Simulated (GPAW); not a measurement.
## Work function of O/Hf(0001) at several levels

Aim: the work function of both faces of O/Hf(0001), and its spread over functionals and bases.

Method: GPAW, PAW setups; slab in vacuum, relaxation, in the first sound run; inputs show where later runs differ, in GPAW 26.7.0.

## 1. Set-up

The cell holds 5 atoms: 4 Hf and 1 O. Cell: a = 3.200 Å, b = 3.200 Å, c = 23.141 Å, α = 90.0°, β = 90.0°, γ = 60.0°. Vacuum lies along c.

## 2. Relaxing the atoms

Forces are removed first; all later runs use this geometry. The lowest 2 atoms are held at bulk positions and keep their forces.

File run.py:

```python
import json
import numpy as np
from ase import Atoms
from ase.constraints import FixAtoms
from ase.optimize import BFGS
from gpaw import GPAW, PW

slab = Atoms(
    ['Hf', 'Hf', 'Hf', 'Hf', 'O'],
    positions=[
        [3.20000, 1.84752, 7.00000],
        [0.00000, 0.00000, 9.53120],
        [3.20000, 1.84752, 12.06240],
        [0.00000, 0.00000, 14.59360],
        [1.60000, 0.92376, 16.14110]],
    cell=[[3.2, 0.0, 0.0], [1.6, 2.77128, 0.0], [0.0, 0.0, 23.1411]],
    pbc=[True, True, False])

slab.calc = GPAW(mode=PW(500), xc='PBE', kpts={'size': (11, 11, 1), 'gamma': True},
                 occupations={'name': 'fermi-dirac', 'width': 0.1}, nbands='160%',
                 convergence={'density': 1e-05}, maxiter=200,
                 poissonsolver={'dipolelayer': 'xy'},
                 symmetry={'tolerance': 1e-3, 'extra_ids': [1, 1, 0, 0, 0]}, txt='slab.txt')
result = {}
slab.set_constraint(FixAtoms([0, 1]))
path = []
opt = BFGS(slab, maxstep=0.2)
opt.attach(lambda: path.append((slab.get_potential_energy(), slab.positions.tolist(), slab.get_forces().tolist())))
result['relaxed'] = bool(opt.run(fmax=0.03, steps=40))
result['path'] = path
energy = slab.get_potential_energy()
fermi = slab.calc.get_fermi_level()
v = slab.calc.get_electrostatic_potential().mean((0, 1)) - fermi
n = slab.calc.get_pseudo_density().mean((0, 1))
L = slab.cell[2, 2]
z = np.arange(len(v)) * L / len(v)
low, high = slab.positions[:, 2].min(), slab.positions[:, 2].max()
below, above = np.interp([low - 4.8, high + 4.8], z, v)
slopes = [np.interp(x, z, np.gradient(v, z)) for x in (low - 4.8, high + 4.8)]
eps = np.array([[slab.calc.get_eigenvalues(k, s) for k in range(len(slab.calc.get_ibz_k_points()))]
                for s in range(slab.calc.get_number_of_spins())]) - fermi
top, bottom = eps[eps < 0].max(), eps[eps > 0].min()
dipole = slab.get_dipole_moment()[2]
print(f'energy {energy:.4f} eV, Fermi level {fermi:.4f} eV, dipole {dipole:.5f} e A')
print(f'potential 4.8 A off the faces, from the Fermi level: lower {below:.4f} eV, upper {above:.4f} eV')
print(f'slope of the potential there: lower {slopes[0]:.5f}, upper {slopes[1]:.5f} eV/A')
print(f'nearest levels on the mesh: {top:.4f} and {bottom:.4f} eV')
print('magnetic moment', round(slab.get_magnetic_moment(), 3))
result.update(energy=energy, fermi=fermi, dipole=dipole, below=below, above=above, slopes=slopes, edges=[top, bottom],
              z=z.tolist(), v=v.tolist(), n=n.tolist(), positions=slab.positions.tolist(),
              forces=slab.get_forces(apply_constraint=False).tolist(), moments=slab.get_magnetic_moments().tolist())
json.dump(result, open('result.json', 'w'))
```

Started as:

```bash
OMP_NUM_THREADS=1 OPENBLAS_NUM_THREADS=1 python run.py
```

Log:

```text
Step          Energy          fmax
BFGS:    0      -36.345839        5.870583
BFGS:    1      -37.225663        4.879543
BFGS:    2      -38.334967        0.871414
BFGS:    3      -38.356891        0.632297
BFGS:    4      -38.367859        0.536746
BFGS:    5      -38.399627        0.117318
BFGS:    6      -38.400065        0.062374
BFGS:    7      -38.400237        0.063516
BFGS:    8      -38.401765        0.131343
BFGS:    9      -38.402920        0.132099
BFGS:   10      -38.404281        0.082277
BFGS:   11      -38.404863        0.035658
BFGS:   12      -38.405763        0.045269
BFGS:   13      -38.406611        0.061238
BFGS:   14      -38.406764        0.011519
energy -38.3109 eV, Fermi level 2.2768 eV, dipole -0.00420 e A
potential 4.8 A off the faces, from the Fermi level: lower 4.4118 eV, upper 4.4820 eV
slope of the potential there: lower -0.00423, upper 0.00037 eV/A
nearest levels on the mesh: -0.0101 and 0.0038 eV
magnetic moment 0.0
```

The job ended after 27 min (1 thread of Arm Neoverse V2, shared host; peak memory 0.27 GiB).

Relaxation path:

```csv
step,energy less that of the first step (eV),largest force (eV/Å)
1,0.0000,5.8706
2,-0.8784,4.8795
3,-1.9882,0.8714
4,-2.0108,0.6323
5,-2.0217,0.5367
6,-2.0532,0.1173
7,-2.0536,0.0624
8,-2.0538,0.0635
9,-2.0553,0.1313
10,-2.0565,0.1321
11,-2.0580,0.0823
12,-2.0587,0.0357
13,-2.0597,0.0453
14,-2.0608,0.0612
15,-2.0609,0.0115
```

The atoms that moved most (Å):

```csv
atom,dx,dy,dz,length
O5,0.000,0.000,-0.477,0.477
Hf4,0.000,0.000,0.139,0.139
Hf3,0.000,0.000,0.030,0.030
```

Final coordinates:

```cif
data_structure
_symmetry_space_group_name_H-M 'P 1'
_symmetry_Int_Tables_number 1
_cell_length_a 3.2000
_cell_length_b 3.2000
_cell_length_c 23.1411
_cell_angle_alpha 90.000
_cell_angle_beta 90.000
_cell_angle_gamma 60.000
_cell_volume 205.22
loop_
_atom_site_label
_atom_site_type_symbol
_atom_site_fract_x
_atom_site_fract_y
_atom_site_fract_z
_atom_site_occupancy
Hf1 Hf 0.66667 0.66667 0.30249 1
Hf2 Hf 0.00000 0.00000 0.41187 1
Hf3 Hf 0.66667 0.66667 0.52254 1
Hf4 Hf 0.00000 0.00000 0.63663 1
O5 O 0.33333 0.33333 0.67691 1
```

This step gave:

```
dipole along the normal                    : -0.004202 e·Å
levels nearest the Fermi level on the mesh : -0.01008, 0.003822 eV from the Fermi level
upper work function                        : 4.482 eV
lower work function                        : 4.412 eV
```

The electrostatic potential energy of an electron (without an applied field's), less the Fermi level, planar mean oscillates, so the rows of the table below give means over windows of 1 Å about each position, cut where the curve ends. Its maxima inside the range that stand out by 2 % of the span (Å: eV): 8.3: -0.392, 10.8: -0.473, 13.4: 0.436. Its minima: 7.0: -22.7, 9.5: -22.6, 12.1: -22.3, 14.8: -23.4.

Electrostatic potential energy of an electron (without an applied field's), less the Fermi level, planar mean against z; means over each step:

z (Å), electrostatic potential energy of an electron (without an applied field's), less the Fermi level, planar mean (eV) and a bar from the least value:
```
        0        4.4 ##############################
        1        4.4 ##############################
        2        4.4 ##############################
        3        4.4 ##############################
        4        4.3 ##############################
        5        3.5 #############################
        6       -3.0 ####################
        7      -18.6 #
        8       -3.3 ####################
        9      -11.4 ##########
       10      -12.9 ########
       11       -2.6 #####################
       12      -17.9 #
       13       -3.9 ###################
       14       -7.5 ###############
       15      -19.0 
       16       -5.0 ##################
       17        4.1 ##############################
       18        4.5 ##############################
       19        4.5 ##############################
       20        4.5 ##############################
       21        4.5 ##############################
       22        4.5 ##############################
       23        4.5 ##############################
```

The pseudo valence density, planar mean oscillates, so the rows of the table below give means over windows of 2.7 Å about each position, cut where the curve ends. Its maxima inside the range that stand out by 2 % of the span (Å: e/Å³): 6.9: 1.17, 9.4: 1.15, 12.1: 1.16, 14.8: 1.18, 15.6: 0.943. Its minima: 8.3: 0.193, 10.8: 0.182, 13.5: 0.183, 15.2: 0.887.

Table of pseudo valence density, planar mean by z; means over each step:

```csv
z (Å),"pseudo valence density, planar mean (e/Å³)"
1.35,2.2e-5
4.05,0.00801
6.75,0.481
9.45,0.512
12.15,0.509
14.85,0.714
17.55,0.0311
20.25,4.2e-6
```

The relaxation lowered the energy of the cell by 2.06 eV (energies extrapolated to zero smearing; the optimiser's log prints free energies). The largest force left on a free atom is 0.012 eV/Å.

## 3. The slab's potential

With the geometry fixed, the planar mean of the potential gives the vacuum level on each side.

This step: GPAW, PAW setups; slab in vacuum (GPAW 26.7.0).

Edit run.py of step 2 so:

```diff
@@ -3,4 +3,2 @@
 from ase import Atoms
-from ase.constraints import FixAtoms
-from ase.optimize import BFGS
 from gpaw import GPAW, PW
@@ -12,5 +10,5 @@
         [0.00000, 0.00000, 9.53120],
-        [3.20000, 1.84752, 12.06240],
-        [0.00000, 0.00000, 14.59360],
-        [1.60000, 0.92376, 16.14110]],
+        [3.20000, 1.84752, 12.09206],
+        [-0.00000, 0.00000, 14.73237],
+        [1.60000, 0.92376, 15.66448]],
     cell=[[3.2, 0.0, 0.0], [1.6, 2.77128, 0.0], [0.0, 0.0, 23.1411]],
@@ -22,10 +20,4 @@
                  poissonsolver={'dipolelayer': 'xy'},
-                 symmetry={'tolerance': 1e-3, 'extra_ids': [1, 1, 0, 0, 0]}, txt='slab.txt')
+                 symmetry={'tolerance': 1e-3}, txt='slab.txt')
 result = {}
-slab.set_constraint(FixAtoms([0, 1]))
-path = []
-opt = BFGS(slab, maxstep=0.2)
-opt.attach(lambda: path.append((slab.get_potential_energy(), slab.positions.tolist(), slab.get_forces().tolist())))
-result['relaxed'] = bool(opt.run(fmax=0.03, steps=40))
-result['path'] = path
 energy = slab.get_potential_energy()
```

Log:

```text
energy -38.3109 eV, Fermi level 2.2767 eV, dipole -0.00424 e A
potential 4.8 A off the faces, from the Fermi level: lower 4.4118 eV, upper 4.4823 eV
slope of the potential there: lower -0.00423, upper 0.00036 eV/A
nearest levels on the mesh: -0.0101 and 0.0038 eV
magnetic moment 0.0
```

Wall time 2 min (1 thread); peak memory 0.27 GiB.

This step gave:

| Property | Result |
| --- | --- |
| dipole along the normal | -0.004239 e·Å |
| levels nearest the Fermi level on the mesh | -0.01011, 0.003793 eV from the Fermi level |

The electrostatic potential energy of an electron (without an applied field's), less the Fermi level, planar mean oscillates, so the rows of the table below give means over windows of 1 Å about each position, cut where the curve ends. Its maxima inside the range that stand out by 2 % of the span (Å: eV): 8.3: -0.392, 10.8: -0.473, 13.4: 0.436. Its minima: 7.0: -22.7, 9.5: -22.6, 12.1: -22.3, 14.8: -23.4.

Electrostatic potential energy of an electron (without an applied field's), less the Fermi level, planar mean against z; means over each step:

```csv
z (Å),"electrostatic potential energy of an electron (without an applied field's), less the Fermi level, planar mean (eV)"
0,4.43
1,4.41
2,4.41
3,4.40
4,4.30
5,3.45
6,-2.99
7,-18.6
8,-3.35
9,-11.4
10,-12.9
11,-2.59
12,-17.9
13,-3.95
14,-7.50
15,-19.0
16,-5.02
17,4.09
18,4.47
19,4.48
20,4.48
21,4.48
22,4.48
23,4.48
```

The pseudo valence density, planar mean oscillates, so the rows of the table below give means over windows of 2.7 Å about each position, cut where the curve ends. Its maxima inside the range that stand out by 2 % of the span (Å: e/Å³): 6.9: 1.17, 9.4: 1.15, 12.1: 1.16, 14.8: 1.18, 15.6: 0.943. Its minima: 8.3: 0.193, 10.8: 0.182, 13.5: 0.183, 15.2: 0.887.

The pseudo valence density, planar mean by z; means over each step:

```csv
z (Å),"pseudo valence density, planar mean (e/Å³)"
1.35,2.2e-5
4.05,0.00801
6.75,0.481
9.45,0.512
12.15,0.509
14.85,0.714
17.55,0.0311
20.25,4.2e-6
```

Force by atom:

```csv
atom,x (eV/Å),y (eV/Å),z (eV/Å),size
Hf1,0.000,0.000,0.557,0.557
Hf2,0.000,0.000,-0.602,0.602
Hf3,0.000,0.000,-0.005,0.005
Hf4,0.000,0.000,-0.011,0.011
O5,0.000,0.000,0.009,0.009
```

The potential is flat to 0.004 eV/Å where it is read, so the vacuum is wide enough.

## 4. Self-consistent run: xc = "vdW-DF2"

The same geometry under vdW-DF2, to see how far the functional moves the levels against the vacuum (the van der Waals functionals take revPBE setups).

Edit run.py of step 3 so:

```diff
@@ -16,3 +16,3 @@
 
-slab.calc = GPAW(mode=PW(500), xc='PBE', kpts={'size': (11, 11, 1), 'gamma': True},
+slab.calc = GPAW(mode=PW(500), xc='vdW-DF2', kpts={'size': (11, 11, 1), 'gamma': True},
                  occupations={'name': 'fermi-dirac', 'width': 0.1}, nbands='160%',
```

Log:

```text
energy -628.6659 eV, Fermi level 2.1449 eV, dipole -0.01375 e A
potential 4.8 A off the faces, from the Fermi level: lower 4.6803 eV, upper 4.9464 eV
slope of the potential there: lower -0.00711, upper 0.00050 eV/A
nearest levels on the mesh: -0.0290 and 0.0496 eV
magnetic moment 0.0
```

The job ended after 2.4 min (1 thread; peak memory 0.46 GiB).

This step gave:

- dipole along the normal: -0.01375 e·Å
- levels nearest the Fermi level on the mesh: -0.02903, 0.04958 eV from the Fermi level
- upper work function: 4.946 eV
- lower work function: 4.680 eV

The electrostatic potential energy of an electron (without an applied field's), less the Fermi level, planar mean oscillates, so the rows of the table below give means over windows of 1 Å about each position, cut where the curve ends. Its maxima inside the range that stand out by 2 % of the span (Å: eV): 8.3: -0.613, 10.8: -0.684, 13.4: 0.226. Its minima: 7.0: -22.9, 9.5: -22.8, 12.1: -22.4, 14.8: -23.7.

Table of electrostatic potential energy of an electron (without an applied field's), less the Fermi level, planar mean by z; means over each step:

```csv
z (Å),"electrostatic potential energy of an electron (without an applied field's), less the Fermi level, planar mean (eV)"
0,4.73
1,4.68
2,4.68
3,4.66
4,4.53
5,3.58
6,-2.98
7,-18.7
8,-3.54
9,-11.6
10,-13.0
11,-2.78
12,-18.0
13,-4.11
14,-7.73
15,-19.2
16,-4.82
17,4.50
18,4.93
19,4.94
20,4.95
21,4.95
22,4.95
23,4.92
```

The pseudo valence density, planar mean oscillates, so the rows of the table below give means over windows of 2.7 Å about each position, cut where the curve ends. Its maxima inside the range that stand out by 2 % of the span (Å: e/Å³): 6.9: 1.16, 9.4: 1.15, 12.1: 1.16, 14.8: 1.18, 15.6: 0.949. Its minima: 8.3: 0.190, 10.8: 0.179, 13.5: 0.182, 15.2: 0.885.

Pseudo valence density, planar mean against z; means over each step:

```csv
z (Å),"pseudo valence density, planar mean (e/Å³)"
1.35,3.7e-5
4.05,0.00824
6.75,0.481
9.45,0.512
12.15,0.509
14.85,0.713
17.55,0.0315
20.25,7.4e-6
```

Force by atom:

```csv
atom,x (eV/Å),y (eV/Å),z (eV/Å),size
Hf1,0.000,0.000,0.223,0.223
Hf2,0.000,0.000,-0.619,0.619
Hf3,0.000,0.000,0.021,0.021
Hf4,0.000,0.000,0.005,0.005
O5,0.000,0.000,0.770,0.770
```

The upper face's work function is 4.946 eV, against 4.482 eV in the first plane-wave PBE run at this geometry.

## 5. OptPBE vdW: xc = "optPBE-vdW"

The same geometry under optPBE-vdW, to see how far the functional moves the levels against the vacuum (the van der Waals functionals take revPBE setups).

Edit run.py of step 4 so:

```diff
@@ -16,3 +16,3 @@
 
-slab.calc = GPAW(mode=PW(500), xc='vdW-DF2', kpts={'size': (11, 11, 1), 'gamma': True},
+slab.calc = GPAW(mode=PW(500), xc='optPBE-vdW', kpts={'size': (11, 11, 1), 'gamma': True},
                  occupations={'name': 'fermi-dirac', 'width': 0.1}, nbands='160%',
```

Log:

```text
energy -108.6946 eV, Fermi level 2.1618 eV, dipole -0.00779 e A
potential 4.8 A off the faces, from the Fermi level: lower 4.5848 eV, upper 4.7285 eV
slope of the potential there: lower -0.00665, upper 0.00040 eV/A
nearest levels on the mesh: -0.0219 and 0.0379 eV
magnetic moment 0.0
```

Elapsed: 2.5 min, on 1 thread; peak memory 0.47 GiB.

Numbers from this step:

```
dipole along the normal                    : -0.007788 e·Å
levels nearest the Fermi level on the mesh : -0.02194, 0.03790 eV from the Fermi level
upper work function                        : 4.729 eV
lower work function                        : 4.585 eV
```

The electrostatic potential energy of an electron (without an applied field's), less the Fermi level, planar mean oscillates, so the rows of the table below give means over windows of 1 Å about each position, cut where the curve ends. Its maxima inside the range that stand out by 2 % of the span (Å: eV): 8.3: -0.438, 10.8: -0.515, 13.4: 0.402. Its minima: 7.0: -22.7, 9.5: -22.6, 12.1: -22.3, 14.8: -23.4.

The electrostatic potential energy of an electron (without an applied field's), less the Fermi level, planar mean by z; means over each step:

```csv
z (Å),"electrostatic potential energy of an electron (without an applied field's), less the Fermi level, planar mean (eV)"
0,4.61
1,4.59
2,4.59
3,4.57
4,4.45
5,3.54
6,-2.95
7,-18.5
8,-3.38
9,-11.4
10,-12.8
11,-2.62
12,-17.9
13,-3.96
14,-7.52
15,-19.0
16,-4.90
17,4.30
18,4.71
19,4.73
20,4.73
21,4.73
22,4.73
23,4.71
```

The upper face's work function is 4.729 eV, against 4.482 eV in the first plane-wave PBE run at this geometry.

## 6. Self-consistent run: xc = "revPBE"

The same geometry under revPBE, to see how far the functional moves the levels against the vacuum.

Edit run.py of step 5 so:

```diff
@@ -16,3 +16,3 @@
 
-slab.calc = GPAW(mode=PW(500), xc='optPBE-vdW', kpts={'size': (11, 11, 1), 'gamma': True},
+slab.calc = GPAW(mode=PW(500), xc='revPBE', kpts={'size': (11, 11, 1), 'gamma': True},
                  occupations={'name': 'fermi-dirac', 'width': 0.1}, nbands='160%',
```

Log:

```text
energy -36.7111 eV, Fermi level 2.3799 eV, dipole -0.00186 e A
potential 4.8 A off the faces, from the Fermi level: lower 4.3116 eV, upper 4.3336 eV
slope of the potential there: lower -0.00442, upper 0.00036 eV/A
nearest levels on the mesh: -0.0001 and 0.0154 eV
magnetic moment 0.0
```

Wall time 2.2 min (1 thread); peak memory 0.27 GiB.

This step gave:

```yaml
dipole_along_the_normal: -0.001859 e·Å
levels_nearest_the_fermi_level_on_the_mesh: -9.36e-5, 0.01541 eV from the Fermi level
upper_work_function: 4.334 eV
lower_work_function: 4.312 eV
```

The upper face's work function is 4.334 eV, against 4.482 eV in the first plane-wave PBE run at this geometry.

## 7. Self-consistent run: xc = "RPBE"

The same geometry under RPBE, to see how far the functional moves the levels against the vacuum.

Edit run.py of step 6 so:

```diff
@@ -16,3 +16,3 @@
 
-slab.calc = GPAW(mode=PW(500), xc='revPBE', kpts={'size': (11, 11, 1), 'gamma': True},
+slab.calc = GPAW(mode=PW(500), xc='RPBE', kpts={'size': (11, 11, 1), 'gamma': True},
                  occupations={'name': 'fermi-dirac', 'width': 0.1}, nbands='160%',
```

Log:

```text
energy -36.3982 eV, Fermi level 2.4006 eV, dipole -0.00191 e A
potential 4.8 A off the faces, from the Fermi level: lower 4.3000 eV, upper 4.3233 eV
slope of the potential there: lower -0.00467, upper 0.00037 eV/A
nearest levels on the mesh: -0.0316 and 0.0016 eV
magnetic moment 0.0
```

The job ended after 2.2 min (1 thread; peak memory 0.27 GiB).

Numbers from this step:

```
dipole along the normal                    : -0.001913 e·Å
levels nearest the Fermi level on the mesh : -0.03160, 0.001645 eV from the Fermi level
upper work function                        : 4.323 eV
lower work function                        : 4.300 eV
```

The upper face's work function is 4.323 eV, against 4.482 eV in the first plane-wave PBE run at this geometry.

(Continued in part 2 of 2.)

[Logs are printed without paths, hosts, clocks, repeated set-up lines and the standing remarks that a program may print on its own settings, such as how far it seeks lower states.]

[Hosts, paths, dates, database ids (printed as entryN), source tags and the programs' standing remarks are cut or masked in the printed files.]
